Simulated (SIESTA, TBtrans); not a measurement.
# Transport through 13 atomic layers of AlAs(001), As-terminated, between Au(100) leads (relaxed at zero bias, lead layers held), part 3 of 3

A study of how the conductance of 13 atomic layers of AlAs(001), As-terminated, between Au(100) leads (relaxed at zero bias, lead layers held) changes with the level of theory. The current runs along the third cell vector; the first and last atoms are layers of the leads.

SIESTA 5.4.2 and TBtrans 5.4.2; PBE, numerical atomic orbitals (DZP), PseudoDojo norm-conserving files converted to PSML; other levels are named step by step (the session's first sound run).

So far, conductance (G₀): step 5 (T(E) at 0 V, case PBE, DZP, periodic) 0.00267. Also open channels of the lead: step 5 1.92.

### 6. Self-consistent junction, 0 V, case basis SZP

This step: PBE, numerical atomic orbitals (SZP), PseudoDojo norm-conserving files converted to PSML; periodic run of the junction (SIESTA 5.4.2).

Changed here: basis SZP. A smaller basis is cheaper as a rule and a larger one more complete; the conductance shows what that is worth. The electrode was run again at this level first.

DEV.fdf reads:

```
SystemLabel DEV
NumberOfAtoms 39
NumberOfSpecies 3
%block ChemicalSpeciesLabel
  1 79 Au
  2 33 As
  3 13 Al
%endblock ChemicalSpeciesLabel
LatticeConstant 1.0 Ang
%block LatticeVectors
  4.170000 0.000000 0.000000
  0.000000 4.170000 0.000000
  0.000000 0.000000 44.964411
%endblock LatticeVectors
AtomicCoordinatesFormat Ang
%block AtomicCoordinatesAndAtomicSpecies
  0.000000 0.000000 1.042500 1
  2.085000 2.085000 1.042500 1
  2.085000 0.000000 3.127500 1
  0.000000 2.085000 3.127500 1
  0.000000 0.000000 5.212500 1
  2.085000 2.085000 5.212500 1
  2.085000 0.000000 7.297500 1
  0.000000 2.085000 7.297500 1
  0.000000 -0.000000 9.334227 1
  2.085000 2.085000 9.311717 1
  2.085000 -0.000000 11.263289 1
  0.000000 2.085000 11.542744 1
  0.000000 0.000000 13.181744 2
  2.085000 0.000000 14.524636 3
  2.085000 2.085000 15.879993 2
  -0.000000 2.085000 17.265772 3
  -0.000000 -0.000000 18.656875 2
  2.085000 -0.000000 20.048935 3
  2.085000 2.085000 21.444839 2
  0.000000 2.085000 22.837171 3
  -0.000000 -0.000000 24.227302 2
  2.085000 0.000000 25.614122 3
  2.085000 2.085000 26.995307 2
  -0.000000 2.085000 28.351883 3
  -0.000000 0.000000 29.693472 2
  2.085000 0.000000 31.339916 1
  -0.000000 2.085000 31.621620 1
  0.000000 -0.000000 33.561204 1
  2.085000 2.085000 33.582516 1
  2.085000 -0.000000 35.619750 1
  -0.000000 2.085000 35.621127 1
  0.000000 0.000000 37.666911 1
  2.085000 2.085000 37.666911 1
  2.085000 0.000000 39.751911 1
  0.000000 2.085000 39.751911 1
  0.000000 0.000000 41.836911 1
  2.085000 2.085000 41.836911 1
  2.085000 0.000000 43.921911 1
  0.000000 2.085000 43.921911 1
%endblock AtomicCoordinatesAndAtomicSpecies
XC.Functional GGA
XC.Authors PBE
PAO.BasisSize SZP
PAO.EnergyShift 0.01 Ry
PAO.SplitNorm 0.15
Mesh.Cutoff 300 Ry
ElectronicTemperature 300 K
Spin non-polarized
MaxSCFIterations 200
SCF.MustConverge true
SCF.DM.Tolerance 0.0001
SCF.H.Tolerance 0.001 eV
SCF.Mixer.Method Pulay
SCF.Mixer.Weight 0.05
SCF.Mixer.History 10
WriteMullikenPop 1
%block kgrid.MonkhorstPack
  6 0 0 0.0
  0 6 0 0.0
  0 0 2 0.0
%endblock kgrid.MonkhorstPack
%block TS.Elecs
  Left
  Right
%endblock TS.Elecs
%block TS.Elec.Left
  HS ELEC.TSHS
  DM-init bulk
  chemical-potential Left
  semi-inf-direction -A3
  electrode-position 1
  bulk true
  Eta 0.0001 eV
  Out-of-core true
  tbt.Out-of-core false
%endblock TS.Elec.Left
%block TS.Elec.Right
  HS ELEC.TSHS
  DM-init bulk
  chemical-potential Right
  semi-inf-direction +A3
  electrode-position end -1
  bulk true
  Eta 0.0001 eV
  Out-of-core true
  tbt.Out-of-core false
%endblock TS.Elec.Right
%block TS.ChemPots
  Left
  Right
%endblock TS.ChemPots
%block TS.ChemPot.Left
  mu V/2
  contour.eq
    begin
      C-Left
      T-Left
    end
%endblock TS.ChemPot.Left
%block TS.Contour.C-Left
  part circle
  from -130.0 eV + V/2 to -10 kT + V/2
  points 40
  method g-legendre
%endblock TS.Contour.C-Left
%block TS.Contour.T-Left
  part tail
  from prev to inf
  points 10
  method g-fermi
%endblock TS.Contour.T-Left
%block TS.ChemPot.Right
  mu -V/2
  contour.eq
    begin
      C-Right
      T-Right
    end
%endblock TS.ChemPot.Right
%block TS.Contour.C-Right
  part circle
  from -130.0 eV - V/2 to -10 kT - V/2
  points 40
  method g-legendre
%endblock TS.Contour.C-Right
%block TS.Contour.T-Right
  part tail
  from prev to inf
  points 10
  method g-fermi
%endblock TS.Contour.T-Right
TS.Elecs.Neglect.Principal true
TS.Contours.Eq.Pole 2.5 eV
%block TS.Contours.nEq
  neq
%endblock TS.Contours.nEq
%block TS.Contour.nEq.neq
  part line
  from -|V|/2 - 5 kT to |V|/2 + 5 kT
  delta 0.02 eV
  method mid-rule
%endblock TS.Contour.nEq.neq
Diag.ParallelOverK true
SaveElectrostaticPotential true
DM.UseSaveDM true
SolutionMethod diagon
TS.HS.Save true
```

On the command line:

```console
OMP_NUM_THREADS=1 mpirun -n 4 siesta DEV.fdf > szp.scf0.out
```

Output:

```text
[...]
initatomlists: Number of atoms, orbitals, and projectors:     39   490   884
siesta: k-grid: Number of k-points = 46
Attempting to read DM from file... Failed...
InitMesh: MESH = 48 x 48 x 480 = 1105920
[...]
iscf     Eharris(eV)        E_KS(eV)     FreeEng(eV)     dDmax    Ef(eV) dHmax(eV)
[...]
scf:   24  -125379.563834  -125379.563803  -125379.580402  0.000234 -2.474722  0.004499
   scf:   25  -125379.563817  -125379.563811  -125379.580407  0.000072 -2.474658  0.001903
   scf:   26  -125379.563812  -125379.563812  -125379.580408  0.000016 -2.474665  0.001542
   scf:   27  -125379.563813  -125379.563813  -125379.580409  0.000083 -2.474712  0.000722
[...]
SCF Convergence by DM+H criterion
max |DM_out - DM_in|         :     0.0000825173
max |H_out - H_in|      (eV) :     0.0007215714
SCF cycle converged after 27 iterations
siesta:         Total = -125379.563813
siesta:         Fermi =      -2.474712
Job completed
```

Elapsed: 2.8 min, on 4 MPI ranks of Arm Neoverse V2, shared host; peak memory 1.3 GiB.

Numbers from this step:

| Item | Value |
| --- | --- |
| free energy | -125379.5804 eV |
| Fermi energy | -2.475 eV |
| orbitals | 490 |
| lead step | -0.01473 eV |

Counted from each run's Fermi level, the end layer's on-site energies lie 0.015 eV from those of the bulk electrode, a small step on average. The largest force on an atom between the electrode layers is 0.93 eV/Å.

### 7. Transmission at zero bias, case basis SZP

This step: PBE, numerical atomic orbitals (SZP), PseudoDojo norm-conserving files converted to PSML; Hamiltonian of the periodic cell between leads' self-energies (TBtrans 5.4.2).

TBT.fdf reads:

```
TS.Voltage 0 eV
TBT.HS DEV.TSHS
%block TBT.k
  12 0 0 0.0
  0 12 0 0.0
  0 0 1 0.0
%endblock TBT.k
%block TBT.Contour.line
  from -1.02 eV to 1.02 eV
  delta 0.04 eV
  method mid-rule
%endblock TBT.Contour.line
TBT.T.Bulk true
TBT.DOS.Gf true
TBT.T.Eig 0
TBT.Elecs.Eta 0.0001 eV
%include DEV.fdf
```

On the command line:

```console
OMP_NUM_THREADS=1 mpirun -n 4 tbtrans TBT.fdf > szp.tbt0.out
```

Output:

```text
[set-up: chosen lines alone; mixer, timer, moment and ruler lines and repeats of a warning are left out throughout]
                           *  WELCOME TO TBtrans  *
reinit: Reading from file TBT.fdf
reinit: System Label: DEV
tbt: Number of transport k-points = 74
tbt: Electronic temperature (reference)             =  300.0000 K
tbt: No applied bias
tbt:           >> Electrodes <<
tbt: >> Left
tbt:   Chemical shift                               =    0.000000 eV
tbt:   Electronic temperature                       =  300.000000 K
[...]
tbt:   Electronic temperature                       =  300.000000 K
tbt:   Electrode self-energy imaginary Eta          =  0.1000E-03 eV
ts:              >> TBtrans contour <<
 Left principal cell is perfect!
 Right principal cell is perfect!
Region (23): [A]-device
  [ 9 -- 31 ]
  [ 1 -- 8 ]
  [ 9 -- 14 ]
  [ 32 -- 39 ]
  [ 25 -- 31 ]
Region (5): [TRI] device region
tbt: [memory] sum of electrode and sparse: 7.768 MB
tbt: Estimated file size of DEV.TBT.nc: 7.106 MB
[...]
Currents (ensure entire Fermi function window):
Left -> Right, V [V] / I [A]:  0.00000     V /  0.00000     A
Left -> Right, V [V] / P [W]:  0.00000     V /  0.00000     W
```

Run time: 1.8 min. Hardware: 4 MPI ranks; peak memory 0.2 GiB.

This step gave:

* transmission at the Fermi level: 0.002007
* open channels of the lead: 1.868
* conductance: 0.002186 G₀
* conductance per area: 9.74e11 S/m²

One spin. The transmission by energy, zero at the Fermi level:

| energy (eV) | transmission |
| --- | --- |
| -1.000 | 0.0112 |
| -0.920 | 0.00706 |
| -0.880 | 0.00683 |
| -0.800 | 0.00686 |
| -0.720 | 0.00686 |
| -0.640 | 0.00532 |
| -0.600 | 0.00438 |
| -0.520 | 0.00377 |
| -0.440 | 0.00414 |
| -0.360 | 0.0191 |
| -0.320 | 0.00598 |
| -0.280 | 0.0287 |
| -0.240 | 0.0275 |
| -0.160 | 0.00242 |
| -0.120 | 0.00211 |
| -0.040 | 0.00241 |
| 0.000 | 0.00201 |
| 0.040 | 0.00191 |
| 0.120 | 0.00233 |
| 0.160 | 0.00202 |
| 0.240 | 0.00254 |
| 0.320 | 0.00317 |
| 0.360 | 0.00259 |
| 0.440 | 0.00259 |
| 0.520 | 0.00291 |
| 0.600 | 0.00355 |
| 0.640 | 0.00406 |
| 0.720 | 0.00615 |
| 0.760 | 0.0119 |
| 0.800 | 0.00856 |
| 0.880 | 0.0163 |
| 0.920 | 0.0224 |
| 1.000 | 0.0219 |

The conductance is 0.00219 G0, 18 % under that of the case PBE, DZP, periodic. Per area that is a resistance of 1.03 Ω µm².

### 8. The ladder of levels

This step: transmission of one junction over levels of basis, functional and code, with cost (SIESTA post-processed).

The levels are set side by side. They share one geometry, unless a row names other leads, so they differ by the settings that each row names.

Times from shared hosts. Ladder, by row:

| level | program | T at E_F, sum over listed spins | conductance (G0) | r.m.s. of T(E) from the first row | core-minutes, all zero-bias steps |
| --- | --- | --- | --- | --- | --- |
| PBE, DZP, periodic | TBtrans | 0.002395 | 0.00267 | 0 | 52.47 |
| basis SZP | TBtrans | 0.002007 | 0.002186 | 0.003821 | 18.81 |

1e-10 stands for smaller values and for energies where a level's lead has no channel. Transmission against energy, zero at the Fermi level:

| energy (eV) | PBE, DZP, periodic | basis SZP |
| --- | --- | --- |
| -1.000 | 0.0202 | 0.0112 |
| -0.920 | 0.00768 | 0.00706 |
| -0.880 | 0.00696 | 0.00683 |
| -0.800 | 0.00715 | 0.00686 |
| -0.720 | 0.00708 | 0.00686 |
| -0.640 | 0.00621 | 0.00532 |
| -0.600 | 0.00525 | 0.00438 |
| -0.520 | 0.00398 | 0.00377 |
| -0.440 | 0.00425 | 0.00414 |
| -0.360 | 0.0174 | 0.0191 |
| -0.320 | 0.00854 | 0.00598 |
| -0.240 | 0.0244 | 0.0275 |
| -0.160 | 0.00317 | 0.00242 |
| -0.120 | 0.00238 | 0.00211 |
| -0.040 | 0.00389 | 0.00241 |
| 0.000 | 0.00240 | 0.00201 |
| 0.040 | 0.00220 | 0.00191 |
| 0.120 | 0.00281 | 0.00233 |
| 0.160 | 0.00241 | 0.00202 |
| 0.240 | 0.00322 | 0.00254 |
| 0.320 | 0.00410 | 0.00317 |
| 0.360 | 0.00324 | 0.00259 |
| 0.440 | 0.00316 | 0.00259 |
| 0.520 | 0.00365 | 0.00291 |
| 0.600 | 0.00472 | 0.00355 |
| 0.640 | 0.00581 | 0.00406 |
| 0.720 | 0.00796 | 0.00615 |
| 0.800 | 0.0142 | 0.00856 |
| 0.880 | 0.0186 | 0.0163 |
| 0.920 | 0.0194 | 0.0224 |
| 0.960 | 0.0200 | 0.0217 |
| 1.000 | 0.0190 | 0.0219 |

### 9. Results

```yaml
conductance_pbe_dzp_periodic: 0.00267 G₀
conductance_basis_szp: 0.00219 G₀
largest_force_component_left_on_a_free_atom_in_the_relaxation_shown_at_its_settings: 0.0544 eV/Å
```

**Reading.** The conductance is 0.00267 G0 by PBE, DZP, periodic and spans 0.00219 (basis SZP) to 0.00267 G0 (PBE, DZP, periodic) over the 2 levels of the ladder counted here; side tests aren't counted. So the choice matters moderately. In the case PBE, DZP, periodic the junction passes 0.14 % of what the lead's channels allow, which is tunnelling. Among rungs that give a conductance the cost spans 19 to 52 core-minutes on shared hosts, where costs within about 30 % count as alike and the number of cycles enters too; no other level comes within 10 % of the conductance by PBE, DZP, periodic. In the case PBE, DZP, periodic T(E) doesn't run one way near the Fermi level; it lies from 0.0022 to 0.0039 within 0.08 eV. The transverse mesh and the energy step were not refined, so the conductance is not shown to be converged. The barrier is strained to the lead's lattice, with one termination and registry; semilocal functionals give it too small a gap. Spin-orbit coupling is left out. Of the session's 8 records, 1 is not shown: repeated electrode runs and relaxations, cycles of the same form as earlier ones, some side tests of settings, or summaries that rest on unsound runs.

[Logs are printed without paths, hosts, clocks, repeated set-up lines and the standing remarks that a program may print on its own settings, such as how far it seeks lower states.]

[Hosts, paths, dates, database ids (printed as entryN), source tags and the programs' standing remarks are cut or masked in the printed files.]

[The hand estimate by Mott's formula is printed only where it lies within 25 % of the full integral.]
